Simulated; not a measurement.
# Screening length and gate capacitance of an AA′ arsenene bilayer, estimated from the free monolayer

When a two-dimensional semiconductor lies between two gates, its polarisation lowers the voltage needed for a given gate charge. A designer can express that saving as a length to subtract from the gate spacing. This estimate builds it for two stacked arsenene sheets from the response of one free sheet, and so assumes that stacking leaves each sheet's polarisability unchanged.

## From Poisson's equation to a length

Let the gates be planes at $z=0$ and $z=d$ with charge densities $\pm\sigma$. Averaged over the plane, the displacement is $D=\sigma$ everywhere between them, and the field in the empty regions is $F_0=\sigma/\varepsilon_0$. A neutral sheet carries an induced charge density $\rho(z)$, also averaged over the plane. Gauss's law gives

$$F(z)=F_0+\frac{1}{\varepsilon_0}\int_0^z\rho(z')\,dz'.$$

Beyond this layer the integral vanishes, so the field there is again $F_0$. The voltage is the integral of $F$, and integration by parts gives

$$V=F_0d+\frac{1}{\varepsilon_0}\left[z\int_0^z\rho\,dz'\right]_0^d-\frac{1}{\varepsilon_0}\int_0^d z\rho\,dz=F_0d-\frac{p}{\varepsilon_0A},$$

where $p$ is the induced dipole of a cell of area $A$. The bracket is zero because the layer is neutral. For small fields $p=\alpha F_0$, and the voltage is lowered by $F_0\ell$ with

$$\ell=\frac{\alpha}{\varepsilon_0A}.$$

For a uniform slab of thickness $h$ and permittivity $\varepsilon$, the polarisation is $D(1-1/\varepsilon)$, so $\ell=h(1-1/\varepsilon)$. A perfect metal gives $\ell=h$. For a sheet of atoms $h$ and $\varepsilon$ are separately ambiguous, but $\ell$ is not.

Since a sheet leaves the average field outside itself unchanged, its neighbour also feels $F_0$. If all sheets keep their free polarisabilities, their voltage reductions add, as for capacitors in series:

$$V=F_0\Big(d-\sum_i\ell_i\Big),\qquad \frac{C}{A}=\frac{\sigma}{V}=\frac{\varepsilon_0}{d_v},\qquad d_v=d-\sum_i\ell_i.$$

An oxide layer of the same capacitance has $\varepsilon_0\varepsilon_{ox}/\mathrm{EOT}=\varepsilon_0/d_v$, hence $\mathrm{EOT}=\varepsilon_{ox}d_v$.

## Data

| quantity | symbol | value | unit | origin |
| --- | --- | --- | --- | --- |
| dipole of a cell per unit field along the normal, free arsenene monolayer, atoms held, small fields | $\alpha_a$ | 0.2451 | e Å²/V | computed [1] |
| area of its cell | $A_a$ | 11.04 | Å² | computed [1] |
| distance between the outermost atomic planes of the stack | $t$ | 6.641 | Å | computed [1] |
| area of the stack's cell | $A_s$ | 11.03 | Å² | computed [1] |
| distance between the mid-planes of neighbouring sheets | $d_{12}$ | 5.242 | Å | computed [2] |
| gap of the stack along its band path | $E_g$ | 1.274 | eV | computed [2] |
| distance from the outermost atoms to each gate's charge plane | $g$ | 8 | Å | chosen condition |
| relative permittivity of SiO₂ in the definition of the equivalent oxide thickness | $\varepsilon_{ox}$ | 3.9 | – | convention |

[1] Computed: unnamed code, plane-wave DFT, PBE-D3(BJ), built-in PAW; response to a field along the normal, atoms held.

[2] Computed: unnamed code, plane-wave DFT, PBE-D3(BJ), built-in PAW.

Constants: $\varepsilon_0$ = 8.8542×10⁻¹² F/m; $e$ = 1.6022×10⁻¹⁹ C.

## The working

The vacuum permittivity in units suited to the polarisability is

$$\tilde\varepsilon_0=\frac{8.8542\times10^{-12}}{1.6022\times10^{-19}}\times10^{-10}=0.005526\ e/(\mathrm{V\,Å}).$$

The monolayer's screening length is

$$\ell_a=\frac{\alpha_a}{\tilde\varepsilon_0A_a}=\frac{0.2451}{0.005526\times11.04}=4.018\ \mathrm{Å},$$

and two sheets give

$$\ell=2\times4.018=8.036\ \mathrm{Å}.$$

The stack's cell is very slightly smaller than the monolayer's. Spreading the same two dipoles over it gives

$$\ell'=\frac{2\times0.2451}{0.005526\times11.03}=8.042\ \mathrm{Å},$$

so the change of area is unimportant.

The gate spacing and the vacuum-equivalent thickness are

$$d=t+2g=6.641+2\times8=22.64\ \mathrm{Å},$$

$$d_v=22.64-8.036=14.60\ \mathrm{Å}.$$

The capacitance follows, with $1\ \mathrm{F/m^2}=100\ \mathrm{µF/cm^2}$:

$$\frac{C}{A}=\frac{8.8542\times10^{-12}}{14.60\times10^{-10}}\times100=0.6065\ \mathrm{µF/cm^2}.$$

With $10\ \mathrm{Å}=1\ \mathrm{nm}$, the equivalent oxide thickness is

$$\mathrm{EOT}=\frac{3.9\times14.60}{10}=5.69\ \mathrm{nm}.$$

The effective permittivity of the whole space is $d/d_v=22.64/14.60=1.55$. It describes this gate spacing, mostly vacuum, and is not a constant of arsenene.

The screening length exceeds the distance $t$ between the outermost atomic planes by about 1.4 Å. This is no contradiction: the electron clouds reach beyond the nuclei. It does show that $t$ cannot serve as the slab thickness $h$, for the slab formula would then return a negative permittivity.

## What stacking may change

**Uneven fields.** The field of a sheet also varies along the plane, but this part decays as $e^{-Gz}$, with $G$ about 2 Å⁻¹ for this lattice. Across the distance between facing atomic planes, $2d_{12}-t$ or roughly 3.8 Å, it falls below a thousandth, which is negligible.

**Charge passing between sheets.** This raises $\ell$. By the monolayer's inversion symmetry, half of its voltage step lies on each side of its mid-plane, so the potential difference between mid-planes is $U=F_0(d_{12}-\ell_a)$. Suppose it moves a charge $s=\chi U/A$ per area from one mid-plane to the other. The field between them changes by $-s/\varepsilon_0$, which lowers the voltage by $sd_{12}/\varepsilon_0$. Each sheet feels the mean of the changes on its two sides, $-s/2\varepsilon_0$, and together they give back $s\ell_a/\varepsilon_0$. To first order in $\chi$,

$$\delta\ell=\frac{\chi\,(d_{12}-\ell_a)^2}{\tilde\varepsilon_0A}.$$

The length in the bracket is only 1.224 Å, so each sheet's own screening suppresses the effect. If one volt moved 0.01 electron per cell, a conjectured value, $\ell$ would rise by about 0.2 Å. Bulk grey arsenic, whose layers lie much closer, is a semimetal, so this coupling should not be dismissed.

**Squeezed electron tails.** Repulsion between the facing clouds should lower the polarisability. I allow 0.1 Å for this, as a judgement.

Holding the atoms costs nothing for the free monolayer. Inversion makes the Born charges of its two atoms equal, and neutrality then makes them zero. In the bilayer inner and outer atoms differ, and a small lattice response is possible in a real device.

The linear, insulating picture must fail when $U$ becomes comparable with the gap of 1.274 eV, that is, for $F_0$ near 1 V/Å. It also fails if the gates come close enough to touch the electron clouds.

## Committed values

I keep the worked values, since the correction for charge transfer rests on a conjectured $\chi$. The bars are lopsided because that effect is the larger one. A change in $\ell$ alters the capacitance by the fraction $\delta\ell/d_v$.

- Screening length: **8.04 Å**, with an error of +0.3 or −0.1 Å.
- Screening length with the stack's cell area: **8.04 Å**, with the same error.
- Capacitance per area: **0.607 µF/cm²**, with an error of +0.013 or −0.004 µF/cm².

The corresponding equivalent oxide thickness is 5.69 nm, uncertain by about 0.1 nm downwards and less upwards. These bars are for a calculation of the whole stack at the same PBE-D3(BJ) level with the atoms held; for a measurement, the functional's error in the polarisability would add to the uncertainty of $\ell$.

## One miss, inside the bar

| quantity | estimate | reference | unit | estimate less reference |
| --- | --- | --- | --- | --- |
| screening length; reference: the whole stack in a field, dipole per area over ε₀ times the field | 8.036 | 8.181 (a) | Å | −0.14 (−1.8 %) |
| screening length with the stack's cell area | 8.042 | 8.181 (a) | Å | −0.14 (−1.7 %) |
| capacitance per area; reference: the same gates with the stack's own screening length | 0.6065 | 0.6124 (a) | µF/cm² | −0.0059 (−1.0 %) |

(a) Full calculation, as in [1].

The bars held, but this is one success and not three. The second screening length differs only in the cell area, and the reference capacitance is computed from the reference screening length. The worked $\ell$ is about 0.14 Å too small, on the side where I had set the wider bar. My own rough sizes, 0.2 Å up for charge transfer and 0.1 Å down for squeezed tails, pointed to a higher value, yet I left the centre unmoved.

Charge passing between the sheets is the likeliest cause: it has the right sign, and squeezed tails have the wrong one. The full calculation supports it: midway between the two layers the field is weaker than the added responses of free layers would make it, so extra charge has crossed the middle. To explain the whole miss it needs about 0.006 electron per volt and cell, or about 0.01 if squeezing takes its 0.1 Å. These values are inferred from the miss and are no independent measure of the transfer.

I also dismissed the uneven fields too quickly. I took their decay between atomic planes, although the electron clouds reach beyond them and leave a shorter distance for the decay. Their contribution remains open. So does numerical error: the runs for monolayer and stack both warned of a rough exchange-correlation potential in thin density, where the tails respond.

## Where the sum of sheets holds

The additive rule needs weakly coupled, insulating sheets, much wider than the gate spacing, in fields well below 1 V/Å. Room temperature is harmless with a gap of this size. Outside this range other physics takes over:

- **Doping or strong gating:** free carriers screen, and their density of states and position across the stack must be found together with the potential.
- **Closer or more numerous layers:** charge transfer grows, and towards semimetallic grey arsenic the screening becomes that of a metal.
- **Small flakes:** fringing fields enter.
- **Slow fields with free atoms:** any ionic response of the bilayer adds to $\ell$.
- **Real metal gates:** contact can shift charge, which ideal charge planes exclude.

With these gates the error shrinks from 1.8 % in $\ell$ to 1.0 % in the capacitance, because $d_v$ is larger than $\ell$. Gates close enough to make $d_v$ smaller than $\ell$ would magnify it instead.

Measured cost of this study's runs, whether or not they are used above (PBE-D3(BJ), As, k-mesh 18×18×1, cutoff 420 eV), on shared hosts:

| run | atoms | hardware | runs | wall time |
| --- | --- | --- | --- | --- |
| SCF, bands and DOS | 4 | 4 threads of Intel Xeon at 2.70GHz | 1 | 15 s |
| SCF and bands | 4 | 4 threads of Intel Xeon at 2.70GHz | 10 | 15 to 22 s each |
| SCF, bands and DOS | 2 | 2 threads of Intel Xeon 6975P-C (Granite Rapids) | 1 | 6.2 s |
| SCF and bands | 2 | 2 threads of Intel Xeon 6975P-C (Granite Rapids) | 2 | 6.1 to 6.3 s each |
